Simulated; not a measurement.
# What other settings do to the phonons of NiTe2 monolayer (2H), part 2 of 2

Which inputs matter for the phonons of NiTe2 monolayer (2H), and which break the run?

DFT PBEsol, scalar-relativistic, plane waves, PAW.

So far, highest frequency on the path or at a solved wavevector (cm⁻¹): step 3 (phonons on a q mesh) 216.

## (4) Test: field response on

The change under test: field response on. The response to a static field needs a gap. Against the base run the input also has no q mesh and a cap on SCF iterations.

Contents of input.yaml:

```yaml
crystal:
  lattice:
    - [3.6116013507, 0.0, 0.0]
    - [-1.8058006753, 3.127738518, 0.0]
    - [0.0, 0.0, 31.0]
  atoms:
    - { symbol: Ni, position: [0.3333333333, 0.6666666667, 0.3225806452] }
    - { symbol: Te, position: [0.6666666667, 0.3333333333, 0.3702086904] }
    - { symbol: Te, position: [0.6666666667, 0.3333333333, 0.2749526] }
  periodic: [true, true, false]
kpoints:
  mp_grid: { grid: [15, 15, 1] }
hamiltonian:
  xc: pbesol
scf:
  occupations: { method: methfessel_paxton, width: 0.15 }
  max_iter: 90
output:
  eigenvalues: true
phonons:
  method: dfpt
  dielectric: true
```

The run is started by

```sh
$ dft run input.yaml --threads 8 --pin off --max-ram 14336MiB --backend cpu --events-out ev --progress --plain --runs-dir out
```

Numbers of over 12 decimals in the logs are rounded to 6 here.

Output:

```text
Warning: phonons.dielectric: true without phonons.rigid_motions: the static dielectric tensor ε⁰ will be withheld (ε∞, Z* and the rows of modes are given); for a crystal or a slab, whose only rigid motions are the translations, set phonons.rigid_motions: translations
Warning: crystal.symmetry: narrowed to the stabiliser of the run's FFT grids — unitary ops 12 → 6. A phonons.method: dfpt run fills in the rows of the dynamical matrix that it does not solve by its symmetry operations, which is exact only for operations that map its FFT grids onto themselves: filled in by any other, the frequencies could depend on the order in which like atoms are typed, or, by more than the grids' own error, on where the crystal sits among the grids' points. Excluded: 6 operations. The run can therefore solve more perturbations, solve them on more k-points, or both, and cost more. [rest of the remark cut]
Engine: dft, aarch64-unknown-linux-gnu
Pseudopotentials: kind: paw
Pseudopotential: Ni, paw, valence charge 18, recommended cutoff 420 eV (normal), Ni.paw
Pseudopotential: Te, paw, valence charge 16, recommended cutoff 420 eV (normal), Te.paw
Functional definition: PBEsol
  exchange = pbesol_x
  correlation = pbesol_c
Crystal: 3 atoms, lattice volume = 350.180 Å³
Basis set: ecut = 420 eV, 6727 PW (Γ), exchange–correlation on 50×50×432 points (8 copies of the dense FFT grid, shifted against one another)
Bands: 30, of which v1, the nominal top of the filled ones, is band 25 counted from 1 (24 counted from 0)
Symmetry: 12 space group operations
k-points: 64 of 225 (irreducible under 2 space group operations, time reversal used)
Non-local potential: Ni, projectors of the file, l = 0: 3, l = 1: 2, l = 2: 3, l = 3: 1
Non-local potential: Te, projectors of the file, l = 0: 2, l = 1: 2, l = 2: 2, l = 3: 2
PAW form: soft (Blöchl's): semilocal exchange-correlation on the pseudo side does not see the compensation charge
PAW frozen core: Ni, regenerated for the run's functional, and the local potential with it (the file was generated under x = pbe(κ = 0.804, μ = 0.219515), c = pbe(β = 0.066725))
PAW frozen core: Te, regenerated for the run's functional, and the local potential with it (the file was generated under x = pbe(κ = 0.804, μ = 0.219515), c = pbe(β = 0.066725))
PAW one-centre angular grid: Ni, 590 points (default); XC on 64 Gauss nodes
PAW one-centre angular grid: Te, 590 points (default); XC on 64 Gauss nodes
Initial density: superposition of atomic densities (neutral atoms: chi_scale 0, normalization atom), corrected by the library's trained network
Initial wavefunctions: pseudopotential atomic-orbital guess
Functional: x = pbesol(κ = 0.804, μ = 0.123457), c = pbesol(β = 0.046)
[...]
SCF iter  11: F=-19608.137470 eV  HF=-19608.137470 eV  |F-HF|=9.64e-10  |Δ(HF+E_count)|=  4.87e-10  S|Δr|=    0.00e0  Δρ=1.15e-7  dr2=3.76e-11  ethr=1.00e-12  ⟨swp⟩=8.9  Hψ=12043  notcnv=0
Mixer restart at iter 11: flushing history
SCF iter  12: F=-19608.137470 eV  HF=-19608.137470 eV  |F-HF|=4.10e-9  |Δ(HF+E_count)|=   1.44e-9  S|Δr|=    0.00e0  Δρ=1.15e-6  dr2=4.36e-9  ethr=1.00e-12  ⟨swp⟩=2.0  Hψ=2445  notcnv=0  κ⁻¹=1.0e0(r=1)
SCF iter  13: F=-19608.137470 eV  HF=-19608.137470 eV  |F-HF|=8.73e-11  |Δ(HF+E_count)|=  2.69e-10  S|Δr|=    0.00e0  Δρ=1.97e-8  dr2=3.58e-12  ethr=1.00e-12  ⟨swp⟩=8.7  Hψ=12487  notcnv=0
SCF 1 converged in 13 iterations: F = -19608.137470 eV  dr2 = 3.58e-12
[...]
Step failed. What follows is not a result of the run: it is the report of the last solve that finished, which converged after 13 SCF iterations.
an eigenvalue changed by more than its tolerance at an iteration that met the thresholds in force, so the SCF went on 2 times, its first undamped step at iteration 11: the last check found none over its tolerance
Free energy (F): -19608.137470 eV
Harris-Foulkes:  -19608.137470 eV  (|F-HF|=8.73e-11)
Internal energy: -19608.137517 eV  (E = F + TS)
E sigma→0 (E₀):  -19608.137482 eV
Entropy (-TS):   0.000048 eV (0.016 meV/atom)
Fermi energy:    -4.071795 eV
Step filling:    the computed levels leave a gap of 0.0263 eV = 0.2 smearing widths at the electron count; against every level under it full and every level over it empty, smearing changes F+E_penalty+E_count by -0.319 meV and its σ→0 estimate by -0.331 meV
--- Per-component energies (eV) ---
  E_band       = -1641.963118
  E_kinetic    = 648.390815
  E_local      = -132460.504830  (includes V_loc(G=0)·N_el)
  E_nonlocal   = 25.300297
  E_hartree    = 65877.538799
  E_xc         = -331.633748
  E_vxc        = -318.203087  (∫ρ·V_xc dr)
  E_paw        = -10768.862035  (= ΣΔE_a)
  E_vpaw       = -1292.024342  (= ΣTr[D̂ρ^β])
  E_aug_tail   = 0.000093  (compensation charges beyond the density's cutoff)
  E_ewald      = 57400.686173
  E_core_change = 0.946919  (= ΣΔE_core)
  E_smearing   = 0.000048  (= −TS)
  E_closure    = 0.000000  (closes the sum)
  Σ components = -19608.137470   (vs F -19608.137470, Δ=0.00e0)
--- Band table (eV; the first three rows and the last of 64) ---
  k-point 0: bands = [... 21 lower, -6.0169, -5.4162, -2.8553, -2.8553, -2.2430, -2.2430, -0.6767 (-0.6779°), -0.2472, ... 1 higher]
  k-point 1: bands = [... 21 lower, -6.0306, -5.3377, -3.2725, -3.0064, -2.6105, -2.2794, -0.5975 (-0.5988°), -0.1745, ... 1 higher]
  k-point 2: bands = [... 21 lower, -6.0770, -5.1611, -4.0632, -3.3929, -3.3871, -2.3749, -0.4025 (-0.4037°), 0.0303, ... 1 higher]
  k-point 63: bands = [... 21 lower, -6.3222, -6.1125, -5.8374, -5.2122, -4.1119, -2.8969, -0.4998, 1.3370, ... 1 higher]
  ° read free of the cell's end (the report's vacuum.weakly_bound_levels)
End of that report.
Error: Γ-DFPT ε∞ and Z* are undefined for a ground state with partly filled bands, as here, since free carriers in a crystal screen a static homogeneous field. In a gapped crystal the cause is smearing tails, as with the default Fermi–Dirac width of 0.1 eV at gaps under some 2 eV. If the crystal has a gap, set `scf.occupations.method: fixed`, or, in a phonon run without `phonons.dynamical_quadrupoles`, leave `phonons [...]
```

Wall time 18 s (8 threads of Arm Neoverse V1, shared host); peak memory 1.1 GiB.

The run ended with an error after its SCF cycle had converged; no result of it is taken.

The fault put into the input: a field response asked of a metal.

## (5) Test: first element's mass doubled

The change under test: first element's mass doubled. Force constants stay, and frequencies scale with the masses. Against the base run the input also has a 2×2×1 q mesh and a 16×16×1 k mesh.

input.yaml, the sections that differ from step 4:

```yaml
kpoints:
  mp_grid: { grid: [16, 16, 1] }
scf:
  occupations: { method: methfessel_paxton, width: 0.15 }
phonons:
  method: dfpt
  qmesh: [2, 2, 1]
  temperatures: { t_max: 1000, t_step: 50 }
  qpath:
    path:
      - [0.0, 0.0, 0.0]
      - [0.5, 0.0, 0.0]
      - [0.33333333, 0.33333333, 0.0]
      - [0.0, 0.0, 0.0]
    npoints: 10
  masses: [{ species: Ni, mass: 117.387 }]
# crystal, hamiltonian, output: as in step 4
```

Output:

```text
Warning: crystal.symmetry: narrowed to the stabiliser of the run's FFT grids — unitary ops 12 → 6. A phonons.method: dfpt run fills in the rows of the dynamical matrix that it does not solve by its symmetry operations, which is exact only for operations that map its FFT grids onto themselves: filled in by any other, the frequencies could depend on the order in which like atoms are typed, or, by more than the grids' own error, on where the crystal sits among the grids' points. Excluded: 6 operations. The run can therefore solve more perturbations, solve them on more k-points, or both, and cost more. [rest of the remark cut]
Engine: dft, aarch64-unknown-linux-gnu
Pseudopotentials: kind: paw
Pseudopotential: Ni, paw, valence charge 18, recommended cutoff 420 eV (normal), Ni.paw
Pseudopotential: Te, paw, valence charge 16, recommended cutoff 420 eV (normal), Te.paw
Functional definition: PBEsol
  exchange = pbesol_x
  correlation = pbesol_c
Crystal: 3 atoms, lattice volume = 350.180 Å³
Basis set: ecut = 420 eV, 6727 PW (Γ), exchange–correlation on 50×50×432 points (8 copies of the dense FFT grid, shifted against one another)
Bands: 30, of which v1, the nominal top of the filled ones, is band 25 counted from 1 (24 counted from 0)
Symmetry: 12 space group operations
k-points: 30 of 256 (irreducible under 6 space group operations, time reversal used)
Non-local potential: Ni, projectors of the file, l = 0: 3, l = 1: 2, l = 2: 3, l = 3: 1
Non-local potential: Te, projectors of the file, l = 0: 2, l = 1: 2, l = 2: 2, l = 3: 2
PAW form: soft (Blöchl's): semilocal exchange-correlation on the pseudo side does not see the compensation charge
PAW frozen core: Ni, regenerated for the run's functional, and the local potential with it (the file was generated under x = pbe(κ = 0.804, μ = 0.219515), c = pbe(β = 0.066725))
PAW frozen core: Te, regenerated for the run's functional, and the local potential with it (the file was generated under x = pbe(κ = 0.804, μ = 0.219515), c = pbe(β = 0.066725))
PAW one-centre angular grid: Ni, 590 points (default); XC on 64 Gauss nodes
PAW one-centre angular grid: Te, 590 points (default); XC on 64 Gauss nodes
Initial density: superposition of atomic densities (neutral atoms: chi_scale 0, normalization atom), corrected by the library's trained network
Initial wavefunctions: pseudopotential atomic-orbital guess
Functional: x = pbesol(κ = 0.804, μ = 0.123457), c = pbesol(β = 0.046)
SCF iter   1: F=—  HF=-19608.141165 eV  |F-HF|=—  |Δ(HF+E_count)|=         —  Δρ=3.94e-3  dr2=3.02e-2  ethr=1.77e-3  ⟨swp⟩=14.8  Hψ=6094  notcnv=0
preconditioner: auto → LDOS  [metal: Δε(μ)=0.037 eV  Ē_g=7.699 eV  σ=0.150 eV  W_gap=0.21  n_scr=18 (ndim 8)  ℏωp=9.3 eV  f_vac=0.771  D(μ)=2.50/eV (n_scr^D=10)  β→1.0]
SCF iter   2: F=—  HF=-19608.136848 eV  |F-HF|=—  |Δ(HF+E_count)|=   4.32e-3  S|Δr|=    0.00e0  Δρ=3.72e-3  dr2=2.57e-2  ethr=6.05e-5  ⟨swp⟩=3.6  Hψ=2488  notcnv=0  defer=10
SCF iter   3: F=—  HF=-19608.132515 eV  |F-HF|=—  |Δ(HF+E_count)|=   4.33e-3  S|Δr|=    0.00e0  Δρ=9.01e-4  dr2=2.49e-3  ethr=5.13e-5  ⟨swp⟩=3.0  Hψ=1884  notcnv=0  defer=10
SCF iter   4: F=—  HF=-19608.132517 eV  |F-HF|=—  |Δ(HF+E_count)|=   2.21e-6  S|Δr|=    0.00e0  Δρ=6.06e-4  dr2=1.08e-3  ethr=4.97e-6  ⟨swp⟩=2.7  Hψ=1320  notcnv=0  defer=10
SCF iter   5: F=—  HF=-19608.132583 eV  |F-HF|=—  |Δ(HF+E_count)|=   6.55e-5  S|Δr|=    0.00e0  Δρ=2.14e-4  dr2=1.15e-4  ethr=2.15e-6  ⟨swp⟩=2.0  Hψ=1221  notcnv=0  defer=10
SCF iter   6: F=—  HF=-19608.132633 eV  |F-HF|=—  |Δ(HF+E_count)|=   4.96e-5  S|Δr|=    0.00e0  Δρ=6.94e-5  dr2=1.07e-5  ethr=2.29e-7  ⟨swp⟩=3.6  Hψ=1978  notcnv=0  defer=10
SCF iter   7: F=—  HF=-19608.132661 eV  |F-HF|=—  |Δ(HF+E_count)|=   2.80e-5  S|Δr|=    0.00e0  Δρ=2.42e-5  dr2=1.31e-6  ethr=2.15e-8  ⟨swp⟩=3.0  Hψ=1752  notcnv=0  defer=10
SCF iter   8: F=—  HF=-19608.132713 eV  |F-HF|=—  |Δ(HF+E_count)|=   5.27e-5  S|Δr|=    0.00e0  Δρ=2.95e-6  dr2=2.37e-8  ethr=2.62e-9  ⟨swp⟩=2.9  Hψ=1329  notcnv=0  defer=9
SCF iter   9: F=—  HF=-19608.132713 eV  |F-HF|=—  |Δ(HF+E_count)|=   1.75e-7  S|Δr|=    0.00e0  Δρ=2.12e-6  dr2=1.34e-8  ethr=4.74e-11  ⟨swp⟩=3.5  Hψ=1970  notcnv=0  defer=9
SCF iter  10: F=—  HF=-19608.132713 eV  |F-HF|=—  |Δ(HF+E_count)|=   5.46e-8  S|Δr|=    0.00e0  Δρ=4.15e-7  dr2=4.97e-10  ethr=2.68e-11  ⟨swp⟩=2.0  Hψ=1129  notcnv=0  defer=9
SCF iter  11: F=—  HF=-19608.132714 eV  |F-HF|=—  |Δ(HF+E_count)|=   1.18e-8  S|Δr|=    0.00e0  Δρ=1.29e-7  dr2=5.33e-11  ethr=1.00e-12  ⟨swp⟩=2.9  Hψ=1479  notcnv=0  defer=9
SCF iter  12: F=-19608.132714 eV  HF=-19608.132714 eV  |F-HF|=4.00e-11  |Δ(HF+E_count)|=   1.03e-9  S|Δr|=    0.00e0  Δρ=2.04e-8  dr2=1.76e-12  ethr=1.00e-12  ⟨swp⟩=16.8  Hψ=6644  notcnv=0
SCF 1 converged in 12 iterations: F = -19608.132714 eV  dr2 = 1.76e-12
[...]
phonons: the bands overlap, so this run is a metal and interpolates without the dipole-dipole term. If the crystal is really an insulator or semiconductor, its LO-TO splitting is missing
NSCF: frozen V_eff on 30 k-points
NSCF: frozen V_eff on 73 k-points
DFPT response loops at q = (0, 0, 0) (fractional): preconditioner auto → none (partly filled bands, converged f_vac=0.772); β = 0.50; Broyden in place of MSR1
NSCF: frozen V_eff on 146 k-points
DFPT response loops at q = (0, -0.5, 0) (fractional): mixed as the last ones told, above
```

The job ended after 2.4 min (8 threads; peak memory 2.6 GiB).

The run was cut off at the time limit after its SCF cycle had converged; no result of it is taken.

The program's message: “Warning: rende”

## (6) Test: SCF threshold 1e-07 eV

The change under test: SCF threshold 1e-07 eV. Left out, the threshold of a response run is 1e-10 eV or tighter, since second derivatives need a tighter ground state than energies do; the typed value is looser. Against the base run the input also has a 2×2×1 q mesh and a 16×16×1 k mesh.

Edit input.yaml of step 5 so:

```diff
@@ -16,2 +16,3 @@
   occupations: { method: methfessel_paxton, width: 0.15 }
+  convergence: { dr2_threshold: 1.0e-07 }
 output:
@@ -29,2 +30 @@
     npoints: 10
-  masses: [{ species: Ni, mass: 117.387 }]
```

Output:

```text
Warning: crystal.symmetry: narrowed to the stabiliser of the run's FFT grids — unitary ops 12 → 6. A phonons.method: dfpt run fills in the rows of the dynamical matrix that it does not solve by its symmetry operations, which is exact only for operations that map its FFT grids onto themselves: filled in by any other, the frequencies could depend on the order in which like atoms are typed, or, by more than the grids' own error, on where the crystal sits among the grids' points. Excluded: 6 operations. The run can therefore solve more perturbations, solve them on more k-points, or both, and cost more. [rest of the remark cut]
Engine: dft, aarch64-unknown-linux-gnu
Pseudopotentials: kind: paw
Pseudopotential: Ni, paw, valence charge 18, recommended cutoff 420 eV (normal), Ni.paw
Pseudopotential: Te, paw, valence charge 16, recommended cutoff 420 eV (normal), Te.paw
Functional definition: PBEsol
  exchange = pbesol_x
  correlation = pbesol_c
Crystal: 3 atoms, lattice volume = 350.180 Å³
Basis set: ecut = 420 eV, 6727 PW (Γ), exchange–correlation on 50×50×432 points (8 copies of the dense FFT grid, shifted against one another)
Bands: 30, of which v1, the nominal top of the filled ones, is band 25 counted from 1 (24 counted from 0)
Symmetry: 12 space group operations
k-points: 30 of 256 (irreducible under 6 space group operations, time reversal used)
Non-local potential: Ni, projectors of the file, l = 0: 3, l = 1: 2, l = 2: 3, l = 3: 1
Non-local potential: Te, projectors of the file, l = 0: 2, l = 1: 2, l = 2: 2, l = 3: 2
PAW form: soft (Blöchl's): semilocal exchange-correlation on the pseudo side does not see the compensation charge
PAW frozen core: Ni, regenerated for the run's functional, and the local potential with it (the file was generated under x = pbe(κ = 0.804, μ = 0.219515), c = pbe(β = 0.066725))
PAW frozen core: Te, regenerated for the run's functional, and the local potential with it (the file was generated under x = pbe(κ = 0.804, μ = 0.219515), c = pbe(β = 0.066725))
PAW one-centre angular grid: Ni, 590 points (default); XC on 64 Gauss nodes
PAW one-centre angular grid: Te, 590 points (default); XC on 64 Gauss nodes
Initial density: superposition of atomic densities (neutral atoms: chi_scale 0, normalization atom), corrected by the library's trained network
Initial wavefunctions: pseudopotential atomic-orbital guess
Functional: x = pbesol(κ = 0.804, μ = 0.123457), c = pbesol(β = 0.046)
SCF iter   1: F=—  HF=-19608.141165 eV  |F-HF|=—  |Δ(HF+E_count)|=         —  Δρ=3.94e-3  dr2=3.02e-2  ethr=1.77e-3  ⟨swp⟩=14.8  Hψ=6094  notcnv=0
preconditioner: auto → LDOS  [metal: Δε(μ)=0.037 eV  Ē_g=7.699 eV  σ=0.150 eV  W_gap=0.21  n_scr=18 (ndim 8)  ℏωp=9.3 eV  f_vac=0.771  D(μ)=2.50/eV (n_scr^D=10)  β→1.0]
SCF iter   2: F=—  HF=-19608.136848 eV  |F-HF|=—  |Δ(HF+E_count)|=   4.32e-3  S|Δr|=    0.00e0  Δρ=3.72e-3  dr2=2.57e-2  ethr=6.05e-5  ⟨swp⟩=3.6  Hψ=2488  notcnv=0  defer=10
SCF iter   3: F=—  HF=-19608.132515 eV  |F-HF|=—  |Δ(HF+E_count)|=   4.33e-3  S|Δr|=    0.00e0  Δρ=9.01e-4  dr2=2.49e-3  ethr=5.13e-5  ⟨swp⟩=3.0  Hψ=1884  notcnv=0  defer=10
SCF iter   4: F=—  HF=-19608.132517 eV  |F-HF|=—  |Δ(HF+E_count)|=   2.21e-6  S|Δr|=    0.00e0  Δρ=6.06e-4  dr2=1.08e-3  ethr=4.97e-6  ⟨swp⟩=2.7  Hψ=1320  notcnv=0  defer=10
SCF iter   5: F=—  HF=-19608.132583 eV  |F-HF|=—  |Δ(HF+E_count)|=   6.55e-5  S|Δr|=    0.00e0  Δρ=2.14e-4  dr2=1.15e-4  ethr=2.15e-6  ⟨swp⟩=2.0  Hψ=1221  notcnv=0  defer=10
SCF iter   6: F=—  HF=-19608.132633 eV  |F-HF|=—  |Δ(HF+E_count)|=   4.96e-5  S|Δr|=    0.00e0  Δρ=6.94e-5  dr2=1.07e-5  ethr=2.29e-7  ⟨swp⟩=3.6  Hψ=1978  notcnv=0  defer=10
SCF iter   7: F=—  HF=-19608.132709 eV  |F-HF|=—  |Δ(HF+E_count)|=   7.67e-5  S|Δr|=    0.00e0  Δρ=2.42e-5  dr2=1.30e-6  ethr=2.15e-8  ⟨swp⟩=3.0  Hψ=1760  notcnv=0  defer=9
SCF iter   8: F=-19608.132713 eV  HF=-19608.132713 eV  |F-HF|=2.31e-7  |Δ(HF+E_count)|=   4.01e-6  S|Δr|=    0.00e0  Δρ=3.30e-6  dr2=2.79e-8  ethr=2.00e-10  ⟨swp⟩=21.4  Hψ=9780  notcnv=0
SCF 1 converged in 8 iterations: F = -19608.132713 eV  dr2 = 2.79e-8
[...]
phonons: the bands overlap, so this run is a metal and interpolates without the dipole-dipole term. If the crystal is really an insulator or semiconductor, its LO-TO splitting is missing
NSCF: frozen V_eff on 30 k-points
NSCF: frozen V_eff on 73 k-points
DFPT response loops at q = (0, 0, 0) (fractional): preconditioner auto → none (partly filled bands, converged f_vac=0.772); β = 0.50; Broyden in place of MSR1
NSCF: frozen V_eff on 146 k-points
DFPT response loops at q = (0, -0.5, 0) (fractional): mixed as the last ones told, above
```

Elapsed: 2.4 min, on 8 threads; peak memory 2.6 GiB.

The run was cut off at the time limit after its SCF cycle had converged; no result of it is taken.

The program's message: “Warning: rende”

## (7) Summary of results

```json
{
  "highest optical mode at the zone centre (no LO-TO term), base": "205 cm⁻¹",
  "lowest optical zone-centre mode, base": "93.1 cm⁻¹"
}
```

In words: With field response on the run ended with an error: a field response asked of a metal. With first element's mass doubled the run was stopped at its time limit after 145 s, which says nothing on the setting. With SCF threshold 1e-07 eV the run was stopped at its time limit after 145 s, which says nothing on the setting. With no gap, or one that is small against the smearing, the frequencies hang on the k mesh and the smearing, most of all near Kohn anomalies. The phonon runs are without spin polarisation, although Ni often carries a moment. In a sheet or slab the interpolated bending branch near Γ is rough, since the rotational sum rule isn't imposed. Spin-orbit coupling is left out, which can matter for the heavy elements here. The starting cell was built on a prototype and not taken from a measurement. These are harmonic frequencies at zero temperature: anharmonic shifts, linewidths and thermal expansion are left out.

[Logs are printed without paths, hosts, clocks, repeated set-up lines and the standing remarks that a program may print on its own settings, such as how far it seeks lower states.]

[Hosts, paths, dates, database ids (printed as entryN), source tags and the programs' standing remarks are cut or masked in the printed files.]
